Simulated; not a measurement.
# Al(111) + 1 ML O (hollow) / vacuum / Al(111): current against voltage, part 2 of 2

Does a monolayer on one electrode make the current depend on the sign of the bias? Case: Al(111) + 1 ML O (hollow) / vacuum / Al(111).

unnamed code; plane-wave DFT, PBE, PAW files; relaxation of a short slab with its outermost layers held (the session's first sound run).

So far. Step 2 (Relaxing the junction's middle): The largest force component on a free atom ends at 0.0062 eV/Å, under the tolerance of 0.03, after 6 steps.

## Step 3: Current against voltage

Bulk layers are now laid under and over the relaxed middle, so that the leads repeat exactly. The density is solved on a 8×8 mesh with one point along the slab's normal, since vacuum closes the cell; the transmission takes a finer 18×18 mesh, because tunnelling weighs small parts of the zone. The current is taken at 300 K, and the energy step of 0.036 eV resolves that Fermi function; the density is filled with the wider smearing of 0.1 eV, which the coarser mesh needs. The outer part of each lead acts as a reservoir. Both signs of the bias are run because the two electrodes differ.

This step: plane-wave DFT, PBE, PAW files; density and current solved under bias between two reservoirs (Landauer), middle relaxed in a short slab, bulk layers laid on.

System of this step: Al(111) + 1 ML O (hollow) / vacuum / Al(111). The cell holds 28 atoms: 27 Al and 1 O. Its edges and angles: a = 2.862 Å, b = 2.862 Å, c = 77.794 Å, α = 90.0°, β = 90.0°, γ = 120.0°. It derives from Al. Regions: left lead, 15 atoms (14 Al and 1 O); right lead, 13 atoms (13 Al). Vacuum lies along c.

The input, input.yaml:

```yaml
crystal:
  lattice:
    - [2.862347037, 0.0, 0.0]
    - [-1.4311735185, 2.4788652485, 0.0]
    - [0.0, 0.0, 77.794041151]
  atoms:
    - { symbol: Al, position: [0.6666666667, 0.3333333333, 0.0899811849] }
    - { symbol: Al, position: [0.0, 0.0, 0.1200232875] }
    - { symbol: Al, position: [0.3333333333, 0.6666666667, 0.1500653902] }
    - { symbol: Al, position: [0.6666666667, 0.3333333333, 0.1801074928] }
    - { symbol: Al, position: [0.0, 0.0, 0.2101495955] }
    - { symbol: Al, position: [0.3333333333, 0.6666666667, 0.2401916981] }
    - { symbol: Al, position: [0.6666666667, 0.3333333333, 0.2702338007] }
    - { symbol: Al, position: [0.0, 0.0, 0.3002759034] }
    - { symbol: Al, position: [0.3333333333, 0.6666666667, 0.330318006] }
    - { symbol: Al, position: [0.6666666667, 0.3333333333, 0.3603601087] }
    - { symbol: Al, position: [0.0, 0.0, 0.3904022113] }
    - { symbol: Al, position: [0.3333333333, 0.6666666667, 0.4204443139] }
    - { symbol: Al, position: [0.6666666667, 0.3333333333, 0.450203787] }
    - { symbol: Al, position: [0.0, 0.0, 0.480877748] }
    - { symbol: O, position: [0.6666666667, 0.3333333333, 0.490489514] }
    - { symbol: Al, position: [0.0, 0.0, 0.5489026445] }
    - { symbol: Al, position: [0.3333333333, 0.6666666667, 0.5795556861] }
    - { symbol: Al, position: [0.6666666667, 0.3333333333, 0.6095977887] }
    - { symbol: Al, position: [0.0, 0.0, 0.6396398913] }
    - { symbol: Al, position: [0.3333333333, 0.6666666667, 0.669681994] }
    - { symbol: Al, position: [0.6666666667, 0.3333333333, 0.6997240966] }
    - { symbol: Al, position: [0.0, 0.0, 0.7297661993] }
    - { symbol: Al, position: [0.3333333333, 0.6666666667, 0.7598083019] }
    - { symbol: Al, position: [0.6666666667, 0.3333333333, 0.7898504045] }
    - { symbol: Al, position: [0.0, 0.0, 0.8198925072] }
    - { symbol: Al, position: [0.3333333333, 0.6666666667, 0.8499346098] }
    - { symbol: Al, position: [0.6666666667, 0.3333333333, 0.8799767125] }
    - { symbol: Al, position: [0.0, 0.0, 0.9100188151] }
kpoints:
  mp_grid: { grid: [8, 8, 1] }
hamiltonian:
  xc: pbe
scf:
  occupations: { method: fermi_dirac, width: 0.1 }
  max_iter: 80
output:
  current_voltage:
    leads: [[4, 5], [22, 23]]
    bias: [0.5, -0.5, 1.0, -1.0]
    kmesh: [18, 18]
    de: 0.036
    electrode_ends: [14, 15]
  write_potential: true
  write_density: true
  volumetric_format: npy
  elf: true
```

Launch:

```sh
$ dft run input.yaml --threads 8 --pin off --max-ram 14336MiB --backend cpu --events-out ev --progress --plain --runs-dir out
```

Numbers of over 12 decimals in the logs are rounded to 6 here.

Output:

```text
[...]
Crystal: 28 atoms, lattice volume = 551.978 Å³
Basis set: ecut = 420 eV, 10831 PW (Γ)
Bands: 72, of which v1, the nominal top of the filled ones, is band 44 counted from 1 (43 counted from 0)
Symmetry: 6 space group operations
[...]
k-points: 10 of 64 (time reversal used)
[...]
SCF iter   1: F=—  HF=-15081.287999 eV  |F-HF|=—  |Δ(HF+E_count)|=         —  Δρ=7.73e-3  dr2=3.04e2  ethr=1.77e-3  ⟨swp⟩=11.5  Hψ=4586  notcnv=0  defer=40
[...]
SCF iter   8: F=-15080.638516 eV  HF=-15080.638516 eV  |F-HF|=4.79e-9  |Δ(HF+E_count)|=   1.83e-8  Δρ=6.84e-7  dr2=9.02e-9  ethr=1.15e-10  ⟨swp⟩=12.3  Hψ=1573  notcnv=0
the search or the solves at the SCF's close seem to have found levels that the self-consistency loop had missed (the run counts 1). By its estimate they hold under 1e-12 electrons; where the run keeps them, the occupations were computed again with them
SCF 1 converged in 8 iterations: F = -15080.638516 eV  dr2 = 9.02e-9
[...]
bias +0 V, iteration  1: dr2 3.68e-2 eV, mean Fermi level 5.7917 eV
bias +0 V, iteration  2: dr2 4.41e-4 eV, mean Fermi level 5.7933 eV
bias +0 V, iteration  3: dr2 3.53e-5 eV, mean Fermi level 5.7935 eV
bias +0 V, iteration  4: dr2 1.15e-6 eV, mean Fermi level 5.7936 eV
bias +0 V, iteration  5: dr2 6.73e-8 eV, mean Fermi level 5.7936 eV
bias +0.5 V, iteration  1: dr2 2.04e2 eV, mean Fermi level 5.7737 eV
bias +0.5 V, iteration  2: dr2 8.00e0 eV, mean Fermi level 5.7851 eV
bias +0.5 V, iteration  3: dr2 1.86e-2 eV, mean Fermi level 5.7892 eV
bias +0.5 V, iteration  4: dr2 3.65e-4 eV, mean Fermi level 5.7891 eV
bias +0.5 V, iteration  5: dr2 2.41e-5 eV, mean Fermi level 5.7889 eV
bias +0.5 V, iteration  6: dr2 9.44e-6 eV, mean Fermi level 5.7888 eV
bias +0.5 V, iteration  7: dr2 1.36e-6 eV, mean Fermi level 5.7889 eV
bias +0.5 V, iteration  8: dr2 2.36e-7 eV, mean Fermi level 5.7890 eV
bias +0.5 V, iteration  9: dr2 1.28e-8 eV, mean Fermi level 5.7890 eV
bias -0.5 V, iteration  1: dr2 4.97e-4 eV, mean Fermi level 5.7978 eV
bias -0.5 V, iteration  2: dr2 1.84e-5 eV, mean Fermi level 5.7993 eV
bias -0.5 V, iteration  3: dr2 1.38e-6 eV, mean Fermi level 5.7997 eV
bias -0.5 V, iteration  4: dr2 1.59e-7 eV, mean Fermi level 5.7998 eV
bias -0.5 V, iteration  5: dr2 1.32e-8 eV, mean Fermi level 5.7999 eV
bias +1 V, iteration  1: dr2 1.60e-3 eV, mean Fermi level 5.7803 eV
bias +1 V, iteration  2: dr2 7.09e-5 eV, mean Fermi level 5.7829 eV
bias +1 V, iteration  3: dr2 4.17e-6 eV, mean Fermi level 5.7833 eV
bias +1 V, iteration  4: dr2 9.76e-7 eV, mean Fermi level 5.7836 eV
bias +1 V, iteration  5: dr2 4.32e-8 eV, mean Fermi level 5.7836 eV
bias -1 V, iteration  1: dr2 1.65e-3 eV, mean Fermi level 5.8028 eV
bias -1 V, iteration  2: dr2 3.50e-5 eV, mean Fermi level 5.8044 eV
bias -1 V, iteration  3: dr2 4.27e-6 eV, mean Fermi level 5.8048 eV
bias -1 V, iteration  4: dr2 8.15e-7 eV, mean Fermi level 5.8050 eV
bias -1 V, iteration  5: dr2 1.45e-7 eV, mean Fermi level 5.8050 eV
bias -1 V, iteration  6: dr2 7.38e-9 eV, mean Fermi level 5.8051 eV
transmission: 158 of 1480 steps passed
transmission: 302 of 1480 steps passed
[...]
transmission: 1480 of 1480 steps passed
[...]
SCF converged after 8 iterations
Free energy (F): -15080.638516 eV
[...]
Internal energy: -15080.261659 eV  (E = F + TS)
E sigma→0 (E₀):  -15080.450087 eV
Entropy (-TS):   -0.376857 eV (-13.459 meV/atom)
Fermi energy:    5.794402 eV
[...]
--- Band table (eV; the first three rows and the last of 10) ---
  k-point 0: bands = [... 40 lower, 6.6180, 7.0206, 7.6594, 8.1048, 8.6264, 9.0842, 9.3789, 9.8692, ... 24 higher]
  k-point 1: bands = [... 40 lower, 6.9807, 7.3507, 8.0292, 8.4250, 9.0034, 9.3988, 9.7550, 10.1884, ... 24 higher]
  k-point 2: bands = [... 40 lower, 7.5018, 7.6479, 7.8805, 8.0055, 8.1730, 8.2346, 8.3181, 8.3902, ... 24 higher]
  k-point 9: bands = [... 40 lower, 4.6054, 4.6600, 4.6621, 4.7818, 4.8125, 4.8376, 4.9755, 5.0604, ... 24 higher]
--- Current–voltage curve ---
  leads      : [4, 5] from 7.00 to 32.71 and [22, 23] from 45.09 to 70.79 Å, reservoirs outside 23.36 and 54.43
  electrodes : end at 38.16 and 42.70 Å
  density    : 116 bands, filled at a thermal energy of 1.000e-1 eV; current at 300 K
  bias (V)   current (A)   every other point   every other energy   edges, levels   drop (V)   electrons moved   misfit (meV)   iterations
        +0      0.0000e0            0.0000e0             0.0000e0        0.0000e0     +0.000            0.00e0           21.1   5
      +0.5     3.2177e-7           3.1980e-7            3.2177e-7       1.0122e-9     +0.496           6.97e-3           21.1   9
      -0.5    -3.0997e-7          -3.0248e-7           -3.1018e-7      3.3024e-10     -0.497          -7.03e-3           19.6   5
        +1     6.6569e-7           6.5978e-7            6.6560e-7      4.8143e-10     +0.993           1.40e-2           21.1   5
        -1    -5.9418e-7          -5.8827e-7           -5.9480e-7       2.1333e-9     -0.994          -1.41e-2           19.7   6
  At 0 V the conductance is 6.3507e-7 S, 8.9505e12 S/m².
```

Run time: 2.7 min. Hardware: 8 threads of Arm Neoverse V2, shared host; peak memory 2.8 GiB; 18 min of CPU time.

This run has no spin polarisation although its electron count is odd.

Numbers from this step:

| Property | Result |
| --- | --- |
| free energy | -15080.6385 eV |
| energy at zero smearing | -15080.4501 eV |
| Fermi energy | 5.794 eV |
| conductance at 0 V | 8.95e12 S/m² |
| conductance at 0 V per cell | 0.008197 G₀ |
| current at 0.5 V | 3.22e-7 A |
| voltage drop at 0.5 V | 0.4965 V |
| current at -0.5 V | -3.10e-7 A |
| voltage drop at -0.5 V | -0.4970 V |
| current at 1 V | 6.66e-7 A |
| voltage drop at 1 V | 0.9932 V |
| current at -1 V | -5.94e-7 A |
| voltage drop at -1 V | -0.9943 V |
| cell area | 7.095 Å² |
| I/V at the lowest positive bias, per cell | 0.008306 G₀ |

Cell area 7.095 Å². Current through one cell, I against bias:

```csv
bias (V),"current through one cell, I (μA)"
-1.000,-0.594
-0.500,-0.310
0.000,0
0.500,0.322
1.000,0.666
```

Curves for up to five of the biases; the window between the two Fermi levels is ±V/2. Table of transmission per spin, zone mean by energy, zero at the mean Fermi level; read off at these points:

```csv
energy (eV),0 V,0.5 V,-0.5 V,1 V,-1 V
-0.792,-,-,-,0.00640,0.00501
-0.720,-,-,-,0.00605,0.00514
-0.648,-,-,-,0.00631,0.00538
-0.540,-,0.00654,0.00611,0.00662,0.00577
-0.468,-,0.00657,0.00666,0.00740,0.00594
-0.396,-,0.00677,0.00662,0.00709,0.00626
-0.324,-,0.00687,0.00700,0.00720,0.00640
-0.252,0.00701,0.00716,0.00795,0.00748,0.00681
-0.144,0.00733,0.00755,0.00767,0.00781,0.00712
-0.072,0.00759,0.00769,0.0168,0.00799,0.00734
0.000,0.00799,0.00796,0.00752,0.00828,0.00822
0.036,0.0108,0.00812,0.00760,0.00840,0.00791
0.072,0.00827,0.00835,0.00772,0.00855,0.00781
0.144,0.00839,0.00857,0.00800,0.00884,0.00814
0.252,0.00876,0.00914,0.00846,0.00925,0.00813
0.324,-,0.00937,0.00883,0.00951,0.00835
0.396,-,0.00967,0.00915,0.00980,0.00866
0.468,-,0.0109,0.00944,0.0103,0.00893
0.540,-,0.0103,0.00995,0.0107,0.00959
0.648,-,-,-,0.0111,0.0100
0.720,-,-,-,0.0116,0.0104
0.792,-,-,-,0.0124,0.0113
```

The open channels of the leads at 0 V, zone mean by energy, zero at the Fermi level:

```csv
energy (eV),channels left,channels right
-0.288,1.28,1.28
-0.252,1.28,1.28
-0.216,1.28,1.28
-0.180,1.28,1.28
-0.144,1.35,1.35
-0.108,1.32,1.32
-0.072,1.32,1.32
-0.036,1.32,1.32
0.000,1.34,1.34
0.036,1.37,1.37
0.072,1.37,1.37
0.108,1.37,1.37
0.144,1.37,1.37
0.180,1.30,1.30
0.216,1.37,1.37
0.252,1.37,1.37
0.288,1.41,1.43
```

Hartree potential energy less that at 0 V, planar mean against z:

```csv
z (Å),0.5 V (eV),-0.5 V (eV),1 V (eV),-1 V (eV)
0,-0.0115,-0.00386,-0.0177,-0.00121
5,0.225,-0.234,0.450,-0.461
10,0.246,-0.243,0.491,-0.488
15,0.245,-0.245,0.490,-0.490
20,0.245,-0.240,0.489,-0.481
25,0.244,-0.243,0.488,-0.487
30,0.244,-0.243,0.488,-0.487
35,0.244,-0.243,0.488,-0.487
40,-0.0297,0.0356,-0.0568,0.0745
45,-0.253,0.255,-0.507,0.509
50,-0.253,0.255,-0.508,0.509
55,-0.251,0.255,-0.503,0.509
60,-0.254,0.256,-0.509,0.511
65,-0.255,0.256,-0.509,0.511
70,-0.254,0.257,-0.510,0.512
75,-0.148,0.134,-0.288,0.270
```

Valence density in the ca plane at fractional y = 0.333, with atoms of Al and O within 0.2 Å of it. It is the smooth field of the valence electrons, not physical close to the nuclei.

Values in e/Å³, 5 rows by 16 columns, each cell a mean:
```
0.2 0.2 0.2 0.2 0.2 0.1 0.2 0.3 2.0 0.4 0.0 0.0 0.1 0.2 0.1 0.2
0.2 0.1 0.1 0.2 0.2 0.1 0.2 0.4 5.4 1.2 0.0 0.0 0.1 0.2 0.1 0.2
0.2 0.2 0.2 0.2 0.2 0.1 0.2 0.3 2.0 0.4 0.0 0.0 0.1 0.2 0.1 0.2
0.2 0.2 0.2 0.2 0.2 0.2 0.2 0.2 0.3 0.1 0.0 0.0 0.2 0.2 0.2 0.2
0.2 0.2 0.2 0.2 0.2 0.2 0.2 0.2 0.3 0.1 0.0 0.0 0.2 0.2 0.2 0.2
```
Columns run along c (16.0 Å, from fractional 0.38 to 0.59 of the cell), rows up along a (2.9 Å). Atoms in or near the plane, at fractional coordinates: Al at (0.45, 0.67), O at (0.49, 0.67).

Electrostatic potential energy in the ca plane at fractional y = 0.333, with atoms of Al and O within 0.2 Å of it. With pseudopotentials it is smooth inside the atoms' cores, unlike the true potential.

Ten even steps from '0' (-13 eV) to '9' (10 eV), each cell a mean:
```
76667887667763001577654248999999987667888766
88788988888741341267760004999999998888898878
88888998888741452268860002999999998888899888
87788888778751230377761005999999998778888877
76567886567774112677654458999999987656788655
63246774335787656886423579999999986324677533
52136764125788777886312578999999975213676412
64346775336787556786423579999999986434777533
```
Columns run along c (16.0 Å, from fractional 0.38 to 0.59 of the cell; values clipped at the 3rd and 97th percentile), rows up along a (2.9 Å). Atoms in or near the plane, at fractional coordinates: Al at (0.45, 0.67), O at (0.49, 0.67).

ELF in the ca plane at fractional y = 0.333, with atoms of Al and O within 0.2 Å of it. It is the smooth field of the valence electrons, not physical close to the nuclei.

Ten even steps from '0' (0.00) to '9' (0.85), each cell a mean:
```
67765456776676325764358998620002478876445667
67653335666673011653269789840001467875333466
66653234666662120552268479840001467775323456
67654335666674102663269899730001467875333566
67765456776666445764358987510002478876545677
66666667666666666666324542100002578876666766
55567777655556666676311110000002578766667765
66676667666666666665335653100002578876666766
```
Columns run along c (16.0 Å, from fractional 0.38 to 0.59 of the cell), rows up along a (2.9 Å). Atoms in or near the plane, at fractional coordinates: Al at (0.45, 0.67), O at (0.49, 0.67).

The biased cycles converged, and the potential of a lead differs from one period to the next by at most 21 meV, within some hundredths of an eV as wanted.

By hand: at 1 V the transmission averages 0.00844 per spin between −V/2 and V/2, so I ≈ G0 T V = 7.748×10⁻⁵ S × 0.00844 × 1 V = 6.5e-7 A, against 6.7e-7 A from the program's sum.

## Step 4: Differences of the sweep

This step: plane-wave DFT, PBE, PAW files; density and current solved under bias between two reservoirs (Landauer), differences of the sweep.

The dI/dV by differences by bias:

```csv
bias (V),dI/dV by differences (G0 a cell)
-0.750,0.00734
-0.250,0.00800
0.250,0.00831
0.750,0.00888
```

Rectification, by row:

```csv
|V| (V),I(+V) / |I(-V)|
0.5,1.038
1,1.12
```

## Step 5: Outcome

- conductance at 0 V: 9.0e12 S/m²
- current density at -1 V: -8.37e12 A/m²
- current density at -0.5 V: -4.37e12 A/m²
- current density at 0.5 V: 4.53e12 A/m²
- current density at 1 V: 9.38e12 A/m²
- voltage drop at 1 V: 0.993 V

In words: The junction passes 9.4e12 A/m² at 1 V and has a conductance of 9.0e12 S/m² at 0 V. With 0.0082 G0 per surface cell the junction is in the tunnelling regime. 99.3 % of the bias falls between the cuts in the two leads at 1 V, the rest at the reservoirs. From 0.5 to 1 V in size, I/V changes by a factor of 1.0 on the positive branch (near linear) and 0.96 on the negative one (near linear). At ±1 V the current is 1.1 times larger when the lower lead has the higher Fermi level, and the half mesh gives the same sense (1.1). On every other k-point the current differs by up to 2.4 % (at -0.5 V), a sign, though no proof, that the mesh serves. After relaxation the O layer stands 0.75 Å over the lower face and 4.5 Å under the upper one. A full monolayer in a 1×1 cell is an idealisation; many of these adsorbates order at lower coverage.

[Logs are printed without paths, hosts, clocks, repeated set-up lines and the standing remarks that a program may print on its own settings, such as how far it seeks lower states.]

[Hosts, paths, dates, database ids (printed as entryN), source tags and the programs' standing remarks are cut or masked in the printed files.]
